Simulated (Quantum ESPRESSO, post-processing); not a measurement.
# 1T-ZrSe2, 1 layer: a series in biaxial strain, part 2 of 2

What law, if any, do the results for 1T-ZrSe2, 1 layer follow against biaxial strain?

Quantum ESPRESSO 7.5; plane-wave DFT, PBE, GBRV ultrasoft pseudopotentials.

So far. Step 6 (Band structure, -4 %): By band count these two levels touch or overlap: there is no gap, and they are no band edges. Step 7 (Relaxing the ions, -3 %): The relaxation lowers the energy by 9 meV an atom.

### Step 9. Relaxation with pw.x, 3 % (continued)

The steps of the relaxation:

```csv
step,energy less that of the first step (eV),largest force (eV/Å)
1,0.0000,0.4545
2,-0.0078,0.3754
3,-0.0146,0.2877
4,-0.0214,0.1547
5,-0.0242,0.0021
6,-0.0242,0.0000
```

The atoms that moved most (Å):

```csv
atom,dx,dy,dz,length
Se1,0.000,0.000,0.053,0.053
Se3,0.000,0.000,-0.053,0.053
```

The relaxed structure:

```xyz
3
Lattice="3.9118 0.0000 0.0000 -1.9559 3.3877 0.0000 0.0000 0.0000 18.4633" Properties=species:S:1:pos:R:3
Se    1.9559    1.1292    7.7015
Zr    0.0000    0.0000    9.2317
Se    0.0000    2.2585   10.7618
```

The relaxation lowers the energy by 8 meV an atom.

Read from the output:

| Item | Value |
| --- | --- |
| free energy | -2539.5448 eV |
| Fermi energy | -1.369 eV |

### Step 10. Ground state, 3 %

Input file m7.scf.in:

```
&control
  prefix = 'm7.scf'
  outdir = './out'
  pseudo_dir = './pseudo'
  calculation = 'scf'
  tprnfor = .true.
/
&system
  ibrav = 0
  nat = 3
  ntyp = 2
  ecutwfc = 40
  ecutrho = 200
  occupations = 'smearing'
  smearing = 'fd'
  degauss = 0.002
  nbnd = 16
/
&electrons
  conv_thr = 1e-09
  mixing_beta = 0.4
  electron_maxstep = 120
  mixing_mode = 'plain'
/
ATOMIC_SPECIES
  Se  78.9710  se_pbe_v1.uspp.F.UPF
  Zr  91.2240  zr_pbe_v1.uspp.F.UPF
CELL_PARAMETERS angstrom
  3.91175862627000 0.00000000000000 0.00000000000000
  -1.95587931365000 3.38768234455000 0.00000000000000
  0.00000000000000 0.00000000000000 18.46334616600000
ATOMIC_POSITIONS crystal
  Se  0.666666666700 0.333333333300 0.417126308500
  Zr  0.000000000000 0.000000000000 0.500000000000
  Se  0.333333333300 0.666666666700 0.582873691500
K_POINTS automatic
  12 12 1 0 0 0
```

Command:

```sh
OMP_NUM_THREADS=1 mpirun -n 4 pw.x -nk 4 -in m7.scf.in > m7.scf.out
```

It took 14 s on 4 MPI ranks of Arm Neoverse V2, shared host; peak memory 0.47 GiB; 54 s of CPU time.

Read from the output:

* free energy: -2539.5429 eV
* valence top, on the run's zero: -1.770 eV
* conduction bottom, on the run's zero: -0.9447 eV
* gap by band count: 0.8255 eV

### Step 11. Relaxing the ions, 4 %

Input file m8.relax.in:

```
&control
  prefix = 'm8.relax'
  outdir = './out'
  pseudo_dir = './pseudo'
  nstep = 40
  forc_conv_thr = 0.0003
  calculation = 'relax'
  tstress = .true.
/
&system
  ibrav = 0
  nat = 3
  ntyp = 2
  ecutwfc = 50
  ecutrho = 250
  occupations = 'smearing'
  smearing = 'fd'
  degauss = 0.002
/
&electrons
  conv_thr = 1e-09
  mixing_beta = 0.4
  electron_maxstep = 120
  mixing_mode = 'plain'
/
&ions
/
ATOMIC_SPECIES
  Se  78.9710  se_pbe_v1.uspp.F.UPF
  Zr  91.2240  zr_pbe_v1.uspp.F.UPF
CELL_PARAMETERS angstrom
  3.94973686536000 0.00000000000000 0.00000000000000
  -1.97486843320000 3.42057246440000 0.00000000000000
  0.00000000000000 0.00000000000000 18.46334616600000
ATOMIC_POSITIONS crystal
  Se  0.666666666700 0.333333333300 0.414267133900
  Zr  0.000000000000 0.000000000000 0.500000000000
  Se  0.333333333300 0.666666666700 0.585732866100
K_POINTS automatic
  12 12 1 0 0 0
```

Command:

```sh
OMP_NUM_THREADS=1 mpirun -n 4 pw.x -nk 4 -in m8.relax.in > m8.relax.out
```

The job ended after 1.7 min (4 MPI ranks; peak memory 0.78 GiB).

Step by step:

```csv
step,energy less that of the first step (eV),largest force (eV/Å)
1,0.0000,0.5856
2,-0.0130,0.4886
3,-0.0245,0.3808
4,-0.0364,0.2169
5,-0.0420,0.0042
6,-0.0420,0.0000
```

The atoms that moved most (Å):

```csv
atom,dx,dy,dz,length
Se1,0.000,0.000,0.071,0.071
Se3,0.000,0.000,-0.071,0.071
```

The relaxed structure:

```cif
data_structure
_symmetry_space_group_name_H-M 'P 1'
_symmetry_Int_Tables_number 1
_cell_length_a 3.9497
_cell_length_b 3.9497
_cell_length_c 18.4633
_cell_angle_alpha 90.000
_cell_angle_beta 90.000
_cell_angle_gamma 120.000
_cell_volume 249.45
loop_
_atom_site_label
_atom_site_type_symbol
_atom_site_fract_x
_atom_site_fract_y
_atom_site_fract_z
_atom_site_occupancy
Se1 Se 0.66667 0.33333 0.41811 1
Zr2 Zr 0.00000 0.00000 0.50000 1
Se3 Se 0.33333 0.66667 0.58189 1
```

The relaxation lowers the energy by 14 meV an atom.

Read from the output:

| Property | Result |
| --- | --- |
| free energy | -2539.5074 eV |
| Fermi energy | -1.458 eV |

### Step 12. SCF with pw.x, 4 %

Input file m8.scf.in:

```
&control
  prefix = 'm8.scf'
  outdir = './out'
  pseudo_dir = './pseudo'
  calculation = 'scf'
  tprnfor = .true.
/
&system
  ibrav = 0
  nat = 3
  ntyp = 2
  ecutwfc = 40
  ecutrho = 200
  occupations = 'smearing'
  smearing = 'fd'
  degauss = 0.002
  nbnd = 16
/
&electrons
  conv_thr = 1e-09
  mixing_beta = 0.4
  electron_maxstep = 120
  mixing_mode = 'plain'
/
ATOMIC_SPECIES
  Se  78.9710  se_pbe_v1.uspp.F.UPF
  Zr  91.2240  zr_pbe_v1.uspp.F.UPF
CELL_PARAMETERS angstrom
  3.94973686536000 0.00000000000000 0.00000000000000
  -1.97486843320000 3.42057246440000 0.00000000000000
  0.00000000000000 0.00000000000000 18.46334616600000
ATOMIC_POSITIONS crystal
  Se  0.666666666700 0.333333333300 0.418113928700
  Zr  0.000000000000 0.000000000000 0.500000000000
  Se  0.333333333300 0.666666666700 0.581886071300
K_POINTS automatic
  12 12 1 0 0 0
```

Command:

```sh
OMP_NUM_THREADS=1 mpirun -n 4 pw.x -nk 4 -in m8.scf.in > m8.scf.out
```

Run time: 15 s. Hardware: 4 MPI ranks; peak memory 0.58 GiB; 61 s of CPU time.

This step gave:

```
free energy                          : -2539.5056 eV
Fermi energy                         : -1.457 eV
valence top, on the run's zero       : -1.906 eV
conduction bottom, on the run's zero : -0.9846 eV
gap by band count                    : 0.9210 eV
```

### Step 13. The series side by side

The series in one table, energies over the lowest:

```csv
biaxial strain,energy (eV),gap along the path (eV),upper vacuum level over the valence top of the mesh (eV),lower vacuum level over that top (eV)
-4 %,0.1036,-0.04128,-,-
-3 %,0.0580,0.1032,5.311,5.311
-2 %,0.0254,0.2421,5.419,5.419
-1 %,0.0062,0.3738,5.522,5.522
0 %,0.0000,0.4976,5.618,5.618
1 %,0.0058,0.6142,5.707,5.707
2 %,0.0229,0.7235,5.789,5.789
3 %,0.0505,0.8256,5.864,5.864
4 %,0.0878,0.9209,5.933,5.933
```

### Step 14. The arithmetic

A parabola through the energies within ±2 % has E = 60.33 eV × ε² -0.054 eV × ε; for the curvature, over A = 12.491 Å² this is 60.33 × 1/12.491 × 16.02 = 77 N/m.

### Step 15. What came out

- C11 + C12: 77 N/m
- gap along the path, at -4 % and at 4 %: -0.04, 0.92 eV
- upper vacuum level over the valence top of the mesh, at -3 % and at 4 %: 5.31, 5.93 eV
- lower vacuum level over that top, at -3 % and at 4 %: 5.31, 5.93 eV

What this shows: The series holds 9 members; C11 + C12: 77 N/m (PBE, GBRV ultrasoft). The energy is lowest near zero strain. From -4 % to 4 % the gap along the path rises from -0.04 to 0.92 eV. From -3 % to 4 % the upper vacuum level over the valence top of the mesh rises from 5.31 to 5.93 eV. From -3 % to 4 % the lower vacuum level over that top rises from 5.31 to 5.93 eV. At -4 % the bands touch or overlap (a gap of zero or below by band count): the sheet is a semimetal or metal there, levels over a valence top are left blank, and fits across such a change are rough. Semilocal gaps are too small; the 1×1 cell can't ripple over many cells under compression as a free sheet would. No spin-orbit coupling.

[Logs are printed without paths, hosts, clocks, repeated set-up lines and the standing remarks that a program may print on its own settings, such as how far it seeks lower states.]

[Hosts, paths, dates, database ids (printed as entryN), source tags and the programs' standing remarks are cut or masked in the printed files.]

[Maps of the electrostatic potential energy from the unnamed code leave out the sawtooth potential of an applied field or a dipole correction, so their vacuum need not be flat; planar profiles and work functions include it.]
